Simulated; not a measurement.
## Simulated STM of Cu(310)

What would an STM show on Cu(310) at several biases?

Program: an electronic-structure code. Level of theory: plane-wave DFT, PBEsol, built-in PAW, in the first sound run; inputs show where later runs differ. Results are calculated unless marked as measured.

## 1. The starting structure

The cell holds 16 atoms: 16 Cu. Its edges and angles: a = 3.610 Å, b = 5.708 Å, c = 25.562 Å, α = 90.0°, β = 90.0°, γ = 90.0°. Vacuum lies along c.

## 2. Relaxing the slab

The structure is relaxed first, because levels and dipoles at a surface follow the positions of the outer atoms.

File input.yaml:

```yaml
crystal:
  lattice:
    - [3.61, 0.0, 0.0]
    - [0.0, 5.70791118, 0.0]
    - [0.0, 0.0, 25.5618667649]
  atoms:
    - { symbol: Cu, position: [0.5, 0.9, 0.3325265748] }
    - { symbol: Cu, position: [0.0, 0.2, 0.3548563648] }
    - { symbol: Cu, position: [0.5, 0.5, 0.3771861548] }
    - { symbol: Cu, position: [0.0, 0.8, 0.3995159449] }
    - { symbol: Cu, position: [0.5, 0.1, 0.4218457349] }
    - { symbol: Cu, position: [0.0, 0.4, 0.4441755249] }
    - { symbol: Cu, position: [0.5, 0.7, 0.466505315] }
    - { symbol: Cu, position: [0.0, 0.0, 0.488835105] }
    - { symbol: Cu, position: [0.5, 0.3, 0.511164895] }
    - { symbol: Cu, position: [0.0, 0.6, 0.533494685] }
    - { symbol: Cu, position: [0.5, 0.9, 0.5558244751] }
    - { symbol: Cu, position: [0.0, 0.2, 0.5781542651] }
    - { symbol: Cu, position: [0.5, 0.5, 0.6004840551] }
    - { symbol: Cu, position: [0.0, 0.8, 0.6228138452] }
    - { symbol: Cu, position: [0.5, 0.1, 0.6451436352] }
    - { symbol: Cu, position: [0.0, 0.4, 0.6674734252] }
kpoints:
  mp_grid: { grid: [8, 5, 1] }
hamiltonian:
  xc: pbesol
scf:
  occupations: { method: fermi_dirac, width: 0.1 }
  convergence: { dr2_threshold: 1.0e-08 }
efield:
  axis: 3
  dipole_correction: true
  ramp_position: 0.97
  ramp_width: 0.06
relax:
  f_tol: 0.015
  max_steps: 90
  constraints: [{ sites: [0, 1, 2, 3, 4] }]
output:
  write_potential: true
  write_density: true
  volumetric_format: npy
```

On the command line:

```sh
$ dft run input.yaml --threads 4 --pin off --max-ram 12288MiB --backend cpu --events-out ev --progress --plain --runs-dir out
```

Numbers of over 12 decimals in the logs are rounded to 6 here.

The program printed:

```text
Engine: dft, x86_64-unknown-linux-gnu
Pseudopotentials: kind: paw
Pseudopotential: Cu, paw, valence charge 19, recommended cutoff 420 eV (normal), Cu.paw
Functional definition: PBEsol
  exchange = pbesol_x
  correlation = pbesol_c
Crystal: 16 atoms, lattice volume = 526.717 Å³
Basis set: ecut = 420 eV, 10259 PW (Γ), exchange–correlation on 50×80×360 points (8 copies of the dense FFT grid, shifted against one another)
Bands: 183, of which v1, the nominal top of the filled ones, is band 152 counted from 1 (151 counted from 0)
Symmetry: 2 space group operations
k-points: 15 of 40 (time reversal used)
Non-local potential: Cu, projectors of the file, l = 0: 3, l = 1: 2, l = 2: 3, l = 3: 1
PAW form: soft (Blöchl's): semilocal exchange-correlation on the pseudo side does not see the compensation charge
PAW frozen core: Cu, regenerated for the run's functional, and the local potential with it (the file was generated under x = pbe(κ = 0.804, μ = 0.219515), c = pbe(β = 0.066725))
PAW one-centre angular grid: Cu, 590 points (default); XC on 64 Gauss nodes
Initial density: superposition of atomic densities (neutral atoms: chi_scale 0, normalization atom), corrected by the library's trained network
Initial wavefunctions: pseudopotential atomic-orbital guess
Functional: x = pbesol(κ = 0.804, μ = 0.123457), c = pbesol(β = 0.046)
SCF iter   1: F=—  HF=-105415.064144 eV  |F-HF|=—  |Δ(HF+E_count)|=         —  Δρ=1.22e-2  dr2=4.50e-1  ethr=1.77e-3  p=0.000 e·Å  D=3.25e-13 V/Å  ΔV_dip=-0.00 eV  dr2_dipole=9.86e-8  V_vac-E_F(+/−)=4.33/4.33 eV  ⟨swp⟩=6.4  Hψ=10878  notcnv=0  defer=191
efield: sawtooth ramp at fractional position 0.9700 (set: `efield.ramp_position`, or a place that a band, a saddle search or an elastic batch's reference lends), width 0.0600; the density the first Hamiltonian is built on has a dipole p = 0.000 e·Å; the dipole correction subtracts the counter field D = 3.25e-13 V/Å, which shifts the + side's vacuum level by -0.00 eV against the − side's; the planar-averaged density in the ramp window peaks in size at 8.9e-6 e/Å³
preconditioner: auto → LDOS  [metal: Δε(μ)=0.121 eV  Ē_g=8.037 eV  σ=0.100 eV  W_gap=0.27  n_scr=150 (ndim 8)  ℏωp=21.5 eV  f_vac=0.593  D(μ)=5.33/eV (n_scr^D=24)  β→1.0]
SCF iter   2: F=—  HF=-105415.932419 eV  |F-HF|=—  |Δ(HF+E_count)|=   8.68e-1  Δρ=3.56e-2  dr2=3.59e0  ethr=1.48e-4  p=-0.000 e·Å  D=-2.88e-6 V/Å  ΔV_dip=0.00 eV  dr2_dipole=1.40e-7  V_vac-E_F(+/−)=4.48/4.48 eV  ⟨swp⟩=3.0  Hψ=6664  notcnv=0  defer=265
SCF iter   3: F=—  HF=-105414.986736 eV  |F-HF|=—  |Δ(HF+E_count)|=   9.46e-1  Δρ=2.57e-3  dr2=2.02e-2  ethr=1.48e-4  p=-0.000 e·Å  D=-5.20e-6 V/Å  ΔV_dip=0.00 eV  dr2_dipole=7.38e-8  V_vac-E_F(+/−)=4.38/4.38 eV  ⟨swp⟩=2.9  Hψ=5843  notcnv=0  defer=266
SCF iter   4: F=—  HF=-105414.982217 eV  |F-HF|=—  |Δ(HF+E_count)|=   4.52e-3  Δρ=1.52e-3  dr2=7.27e-3  ethr=6.63e-6  p=-0.000 e·Å  D=-1.81e-6 V/Å  ΔV_dip=0.00 eV  dr2_dipole=3.39e-9  V_vac-E_F(+/−)=4.39/4.39 eV  ⟨swp⟩=3.0  Hψ=5201  notcnv=0  defer=266
SCF iter   5: F=—  HF=-105414.980850 eV  |F-HF|=—  |Δ(HF+E_count)|=   1.37e-3  Δρ=1.61e-4  dr2=9.25e-5  ethr=2.39e-6  p=-0.000 e·Å  D=-1.88e-6 V/Å  ΔV_dip=0.00 eV  dr2_dipole=8.72e-9  V_vac-E_F(+/−)=4.39/4.39 eV  ⟨swp⟩=2.1  Hψ=3792  notcnv=0  defer=266
SCF iter   6: F=—  HF=-105414.980869 eV  |F-HF|=—  |Δ(HF+E_count)|=   1.86e-5  Δρ=5.58e-5  dr2=1.35e-5  ethr=3.04e-8  p=-0.000 e·Å  D=-7.66e-7 V/Å  ΔV_dip=0.00 eV  dr2_dipole=3.17e-10  V_vac-E_F(+/−)=4.40/4.40 eV  ⟨swp⟩=3.0  Hψ=4842  notcnv=0  defer=266
SCF iter   7: F=—  HF=-105414.980433 eV  |F-HF|=—  |Δ(HF+E_count)|=   4.36e-4  Δρ=3.69e-5  dr2=4.85e-6  ethr=4.45e-9  p=-0.000 e·Å  D=-1.80e-7 V/Å  ΔV_dip=0.00 eV  dr2_dipole=3.17e-10  V_vac-E_F(+/−)=4.40/4.40 eV  ⟨swp⟩=2.0  Hψ=3935  notcnv=0  defer=266
SCF iter   8: F=—  HF=-105414.980434 eV  |F-HF|=—  |Δ(HF+E_count)|=   9.87e-7  Δρ=8.68e-6  dr2=4.70e-7  ethr=1.60e-9  p=-0.000 e·Å  D=-1.65e-7 V/Å  ΔV_dip=0.00 eV  dr2_dipole=1.14e-12  V_vac-E_F(+/−)=4.40/4.40 eV  ⟨swp⟩=2.0  Hψ=3759  notcnv=0  defer=266
SCF iter   9: F=—  HF=-105414.980435 eV  |F-HF|=—  |Δ(HF+E_count)|=   5.10e-7  Δρ=1.17e-5  dr2=4.61e-7  ethr=1.54e-10  p=0.000 e·Å  D=7.79e-8 V/Å  ΔV_dip=-0.00 eV  dr2_dipole=3.33e-11  V_vac-E_F(+/−)=4.40/4.40 eV  ⟨swp⟩=2.7  Hψ=4786  notcnv=0  defer=266
SCF iter  10: F=—  HF=-105414.980435 eV  |F-HF|=—  |Δ(HF+E_count)|=   1.78e-7  Δρ=3.34e-6  dr2=5.21e-8  ethr=1.52e-10  p=-0.000 e·Å  D=-3.87e-8 V/Å  ΔV_dip=0.00 eV  dr2_dipole=1.74e-13  V_vac-E_F(+/−)=4.40/4.40 eV  ⟨swp⟩=2.0  Hψ=3751  notcnv=0  defer=266
SCF iter  11: F=—  HF=-105414.980435 eV  |F-HF|=—  |Δ(HF+E_count)|=   4.48e-8  Δρ=1.70e-6  dr2=1.27e-8  ethr=3.29e-12  p=0.000 e·Å  D=2.69e-8 V/Å  ΔV_dip=-0.00 eV  dr2_dipole=1.55e-12  V_vac-E_F(+/−)=4.40/4.40 eV  ⟨swp⟩=9.2  Hψ=18289  notcnv=0
SCF iter  12: F=-105414.980435 eV  HF=-105414.980435 eV  |F-HF|=1.80e-8  |Δ(HF+E_count)|=   1.11e-8  Δρ=5.27e-7  dr2=1.88e-9  ethr=3.29e-12  p=-0.000 e·Å  D=-8.58e-9 V/Å  ΔV_dip=0.00 eV  dr2_dipole=2.62e-13  V_vac-E_F(+/−)=4.40/4.40 eV  ⟨swp⟩=8.1  Hψ=16118  notcnv=0
SCF 1 converged in 12 iterations: F = -105414.980435 eV  dr2 = 1.88e-9
  greatest PAW one-centre occupation: 1.000 electrons in one spin orbital (limit 2), on the Cu atom at site 0 (counted from 0), in its partial waves of l = 0
relax step   1: F+E_penalty+E_count = -105414.98043498 eV  Δ(F+E_penalty+E_count) = +0.000e0 eV  max|allowed force component| = 9.135e-1 eV/Å  Δτ_max = 0.0000 Å  (12 SCF iters, accepted)
Initial density: handed on by an earlier stage of this run
Initial wavefunctions: those handed on with the density
iter 1 solved again at ethr=1.32e-4 eV; its pass at ethr=3.10e-3 eV (dr2=4.02e-1 eV) is discarded
SCF iter   1: F=—  HF=-105415.204903 eV  |F-HF|=—  |Δ(HF+E_count)|=         —  Δρ=9.83e-3  dr2=3.58e-1  ethr=1.32e-4  p=0.000 e·Å  D=6.17e-9 V/Å  ΔV_dip=-0.00 eV  dr2_dipole=2.12e-2  V_vac-E_F(+/−)=4.38/4.38 eV  ⟨swp⟩=2.0  Hψ=10369  notcnv=0  defer=255
efield: sawtooth ramp at fractional position 0.9700 (set: `efield.ramp_position`, or a place that a band, a saddle search or an elastic batch's reference lends), width 0.0600; the density the first Hamiltonian is built on has a dipole p = 0.000 e·Å; the dipole correction subtracts the counter field D = 6.17e-9 V/Å, which shifts the + side's vacuum level by -0.00 eV against the − side's; the planar-averaged density in the ramp window peaks in size at 4.4e-6 e/Å³
[...]
preconditioner: auto → LDOS  [metal: Δε(μ)=0.092 eV  Ē_g=8.277 eV  σ=0.100 eV  W_gap=0.22  n_scr=150 (ndim 8)  ℏωp=21.5 eV  f_vac=0.604  D(μ)=4.74/eV (n_scr^D=20)  β→1.0]
SCF iter   2: F=—  HF=-105415.190869 eV  |F-HF|=—  |Δ(HF+E_count)|=   9.67e-3  Δρ=2.04e-3  dr2=1.52e-2  ethr=8.98e-6  p=-0.010 e·Å  D=-3.38e-3 V/Å  ΔV_dip=0.09 eV  dr2_dipole=2.85e-4  V_vac-E_F(+/−)=4.46/4.38 eV  ⟨swp⟩=2.1  Hψ=5347  notcnv=0  defer=257
SCF iter   3: F=—  HF=-105415.191671 eV  |F-HF|=—  |Δ(HF+E_count)|=   8.03e-4  Δρ=2.58e-3  dr2=2.07e-2  ethr=4.99e-6  p=-0.005 e·Å  D=-1.84e-3 V/Å  ΔV_dip=0.05 eV  dr2_dipole=1.14e-4  V_vac-E_F(+/−)=4.42/4.37 eV  ⟨swp⟩=2.4  Hψ=4728  notcnv=0  defer=257
SCF iter   4: F=—  HF=-105415.188135 eV  |F-HF|=—  |Δ(HF+E_count)|=   3.54e-3  Δρ=9.79e-4  dr2=2.97e-3  ethr=4.99e-6  p=-0.006 e·Å  D=-2.14e-3 V/Å  ΔV_dip=0.05 eV  dr2_dipole=5.42e-7  V_vac-E_F(+/−)=4.43/4.37 eV  ⟨swp⟩=2.0  Hψ=3960  notcnv=0  defer=257
SCF iter   5: F=—  HF=-105415.187505 eV  |F-HF|=—  |Δ(HF+E_count)|=   6.30e-4  Δρ=3.28e-4  dr2=3.19e-4  ethr=9.75e-7  p=-0.007 e·Å  D=-2.42e-3 V/Å  ΔV_dip=0.06 eV  dr2_dipole=1.51e-8  V_vac-E_F(+/−)=4.44/4.37 eV  ⟨swp⟩=2.0  Hψ=4588  notcnv=0  defer=257
SCF iter   6: F=—  HF=-105415.187421 eV  |F-HF|=—  |Δ(HF+E_count)|=   8.42e-5  Δρ=7.30e-5  dr2=1.63e-5  ethr=1.05e-7  p=-0.007 e·Å  D=-2.48e-3 V/Å  ΔV_dip=0.06 eV  dr2_dipole=4.50e-7  V_vac-E_F(+/−)=4.44/4.37 eV  ⟨swp⟩=2.0  Hψ=3739  notcnv=0  defer=257
SCF iter   7: F=—  HF=-105415.186970 eV  |F-HF|=—  |Δ(HF+E_count)|=   4.50e-4  Δρ=4.56e-5  dr2=7.14e-6  ethr=5.36e-9  p=-0.007 e·Å  D=-2.52e-3 V/Å  ΔV_dip=0.06 eV  dr2_dipole=2.92e-7  V_vac-E_F(+/−)=4.44/4.37 eV  ⟨swp⟩=3.0  Hψ=5534  notcnv=0  defer=257
SCF iter   8: F=—  HF=-105415.186971 eV  |F-HF|=—  |Δ(HF+E_count)|=   4.17e-7  Δρ=3.42e-5  dr2=3.82e-6  ethr=2.35e-9  p=-0.007 e·Å  D=-2.52e-3 V/Å  ΔV_dip=0.06 eV  dr2_dipole=6.64e-8  V_vac-E_F(+/−)=4.44/4.37 eV  ⟨swp⟩=2.0  Hψ=3611  notcnv=0  defer=257
SCF iter   9: F=—  HF=-105415.186970 eV  |F-HF|=—  |Δ(HF+E_count)|=   6.57e-7  Δρ=1.05e-5  dr2=3.65e-7  ethr=1.26e-9  p=-0.007 e·Å  D=-2.52e-3 V/Å  ΔV_dip=0.06 eV  dr2_dipole=7.04e-9  V_vac-E_F(+/−)=4.44/4.37 eV  ⟨swp⟩=2.0  Hψ=3939  notcnv=0  defer=257
SCF iter  10: F=—  HF=-105415.186970 eV  |F-HF|=—  |Δ(HF+E_count)|=   3.69e-8  Δρ=2.71e-6  dr2=2.36e-8  ethr=1.20e-10  p=-0.007 e·Å  D=-2.53e-3 V/Å  ΔV_dip=0.06 eV  dr2_dipole=6.39e-11  V_vac-E_F(+/−)=4.44/4.37 eV  ⟨swp⟩=2.1  Hψ=4631  notcnv=0  defer=257
SCF iter  11: F=-105415.186970 eV  HF=-105415.186970 eV  |F-HF|=3.17e-8  |Δ(HF+E_count)|=   4.18e-8  Δρ=1.48e-6  dr2=8.01e-9  ethr=3.29e-12  p=-0.007 e·Å  D=-2.53e-3 V/Å  ΔV_dip=0.06 eV  dr2_dipole=2.93e-11  V_vac-E_F(+/−)=4.44/4.37 eV  ⟨swp⟩=9.1  Hψ=18336  notcnv=0
SCF 4 converged in 11 iterations: F = -105415.186970 eV  dr2 = 8.01e-9
relax step   4: F+E_penalty+E_count = -105415.18697019 eV  Δ(F+E_penalty+E_count) = -3.316e-3 eV  max|allowed force component| = 7.976e-3 eV/Å  Δτ_max = 0.0366 Å  (11 SCF iters, accepted)
NSCF: frozen V_eff on 15 k-points
the band table was solved once a step of the walk had ended and its energy, with any forces and stress, was formed, with the checks that follow a solve (13369 applications of the Hamiltonian). They found nothing against the state; the energy, forces and stress were not computed again (output.eigenvalues in the input reference)
WARN: The output density's exchange-correlation potential varies sharply where the density is thin. Do not read a vacuum level from v_tot or v_xc, or from such a field of the output density. On a cell that repeats whose density bears no net charge and no dipole along the vacuum's axis use v_es (v_loc + v_h of the components); under efield.dipole_correction with no amplitude use v_es + v_field, which holds any externa [...]
SCF converged after 11 iterations
Free energy (F): -105415.186970 eV
Harris-Foulkes:  -105415.186970 eV  (|F-HF|=3.17e-8)
Internal energy: -105415.028797 eV  (E = F + TS)
E sigma→0 (E₀):  -105415.107884 eV
Entropy (-TS):   -0.158173 eV (-9.886 meV/atom)
Fermi energy:    3.144486 eV
Dipole field:    D = -0.002531 V/Å  (p = -0.007366 e·Å, saw-weighted, corrected)
Work function:   Φ+ = 4.4388 eV   Φ− = 4.3741 eV
Levels:          The Fermi level and band energies are counted from a zero that moves with the ramp; work functions are not
--- Per-component energies (eV) ---
  E_band       = -9824.523145
  E_kinetic    = 4801.979153
  E_local      = -805300.720025  (includes V_loc(G=0)·N_el)
  E_nonlocal   = 6288.033775
  E_hartree    = 396725.225980
  E_xc         = -1415.878833
  E_vxc        = -1834.745022  (∫ρ·V_xc dr)
  E_paw        = -26042.200334  (= ΣΔE_a)
  E_vpaw       = -7229.445262  (= ΣTr[D̂ρ^β])
  E_aug_tail   = 0.004116  (compensation charges beyond the density's cutoff)
  E_efield     = 0.000009  (sawtooth field / dipole correction)
  E_vefield    = -0.076904  (∫n·V_field dr)
  E_ewald      = 319525.228127
  E_core_change = 3.299235  (= ΣΔE_core)
  E_smearing   = -0.158173  (= −TS)
  E_closure    = 0.000000  (closes the sum)
  Σ components = -105415.186970   (vs F -105415.186970, Δ=0.00e0)
--- Forces (eV/Å), atoms counted from 1 ---
  atom   1  Cu     0.00000000     0.16263460     0.90423324
  atom   2  Cu     0.00000000    -0.20247993     0.34142813
  atom   3  Cu    -0.00000000    -0.00644731    -0.07390895
  atom   4  Cu    -0.00000000    -0.02447846    -0.58677432
  atom   5  Cu    -0.00000000     0.05044941    -0.58962200
  atom   6  Cu    -0.00000000    -0.00005297    -0.00315252
  atom   7  Cu    -0.00000000    -0.00354142    -0.00071228
  atom   8  Cu    -0.00000000    -0.00103945     0.00001387
  atom   9  Cu     0.00000000     0.00436957     0.00256113
  atom  10  Cu     0.00000000     0.00224995    -0.00028234
  atom  11  Cu     0.00000000     0.00156548     0.00797571
  atom  12  Cu     0.00000000     0.00183986     0.00642859
  atom  13  Cu     0.00000000     0.00459646     0.00475297
  atom  14  Cu     0.00000000     0.00217280     0.00046507
  atom  15  Cu    -0.00000000     0.00747804    -0.00712929
  atom  16  Cu    -0.00000000     0.00069579    -0.00627765
  max |Σ_I F_I| component: 1.24e-5 eV/Å
--- Band table (eV; the first three rows and the last of 15) ---
  k-point 0: bands = [... 148 lower, 1.9223, 1.9796, 2.5317, 2.5610, 3.2284, 3.8365, 3.8898, 5.1612, ... 27 higher]
  k-point 1: bands = [... 148 lower, 1.8970, 1.9505, 2.6286, 2.9146, 3.2582, 3.9944, 4.3075, 5.1429, ... 27 higher]
  k-point 2: bands = [... 148 lower, 1.8824, 1.9052, 2.2189, 3.0156, 3.8420, 4.5727, 4.7604, 5.3752, ... 27 higher]
  k-point 14: bands = [... 148 lower, 2.0959, 2.0963, 2.4299, 2.4405, 2.6338, 2.6458, 3.3348, 3.3530, ... 27 higher]
--- Relaxed structure (4 steps of the walk, 4 accepted, 0 SCFs on fresh bases) ---
  F+E_penalty+E_count = -105415.18697019 eV   max|allowed force component| = 7.976e-3 eV/Å
  atoms:
    - { symbol: Cu, position: [0.5, 0.900000, 0.332527] }
    - { symbol: Cu, position: [0.0, 0.200000, 0.354856] }
    - { symbol: Cu, position: [0.5, 0.5, 0.377186] }
    - { symbol: Cu, position: [0.0, 0.800000, 0.399516] }
    - { symbol: Cu, position: [0.5, 0.100000, 0.421846] }
    - { symbol: Cu, position: [-2.1575318990457318e-18, 0.401762, 0.441431] }
    - { symbol: Cu, position: [0.5, 0.700932, 0.464278] }
    - { symbol: Cu, position: [-2.1631461627118096e-18, 0.0018868, 0.486083] }
    - { symbol: Cu, position: [0.5, 0.303078, 0.507577] }
    - { symbol: Cu, position: [-3.36054068359056e-18, 0.600869, 0.529220] }
    - { symbol: Cu, position: [0.5, 0.900089, 0.550867] }
    - { symbol: Cu, position: [-5.002328633152019e-18, 0.200773, 0.571791] }
    - { symbol: Cu, position: [0.5, 0.513253, 0.595721] }
    - { symbol: Cu, position: [-5.126095754328073e-18, 0.808660, 0.616293] }
    - { symbol: Cu, position: [0.5, 0.108838, 0.634594] }
    - { symbol: Cu, position: [-1.0884242762090185e-17, 0.400371, 0.653628] }
```

Run time: 2.7 min. Hardware: 4 threads of Intel Xeon Platinum 8488C (Sapphire Rapids), shared host; peak memory 2.5 GiB; 11 min of CPU time.

Step by step:

| step | energy less that of the first step (eV) | largest force component (eV/Å) |
| --- | --- | --- |
| 1 | 0.0000 | 0.9135 |
| 2 | -0.1297 | 0.5696 |
| 3 | -0.2032 | 0.1217 |
| 4 | -0.2065 | 0.0080 |

Forces are held to the 2 operations that the run works with; a distortion that breaks them can't arise in this run.

The atoms that moved most (Å):

| atom | dx | dy | dz | length |
| --- | --- | --- | --- | --- |
| Cu16 | 0.000 | 0.002 | -0.354 | 0.354 |
| Cu15 | 0.000 | 0.050 | -0.270 | 0.274 |
| Cu14 | 0.000 | 0.049 | -0.167 | 0.174 |
| Cu12 | 0.000 | 0.004 | -0.163 | 0.163 |
| Cu13 | 0.000 | 0.076 | -0.122 | 0.143 |
| Cu11 | 0.000 | 0.001 | -0.127 | 0.127 |
| Cu10 | 0.000 | 0.005 | -0.109 | 0.109 |
| Cu9 | 0.000 | 0.018 | -0.092 | 0.093 |

This step gave:

| Item | Value |
| --- | --- |
| energy at zero smearing | -105415.1079 eV |
| work function, upper face | 4.439 eV |
| work function, lower face | 4.374 eV |
| dipole along the normal | -0.007366 e·Å |
| step between the vacuum levels | 0.06469 eV |

The relaxation took 4 steps and lowered the energy by 0.21 eV; the largest force on the free atoms ends at 0.0080 eV/Å.

The work function of the upper face is 4.44 eV.

(Continued in part 2 of 4.)

[Logs are printed without paths, hosts, clocks, repeated set-up lines and the standing remarks that a program may print on its own settings, such as how far it seeks lower states.]

[Hosts, paths, dates, database ids (printed as entryN), source tags and the programs' standing remarks are cut or masked in the printed files.]
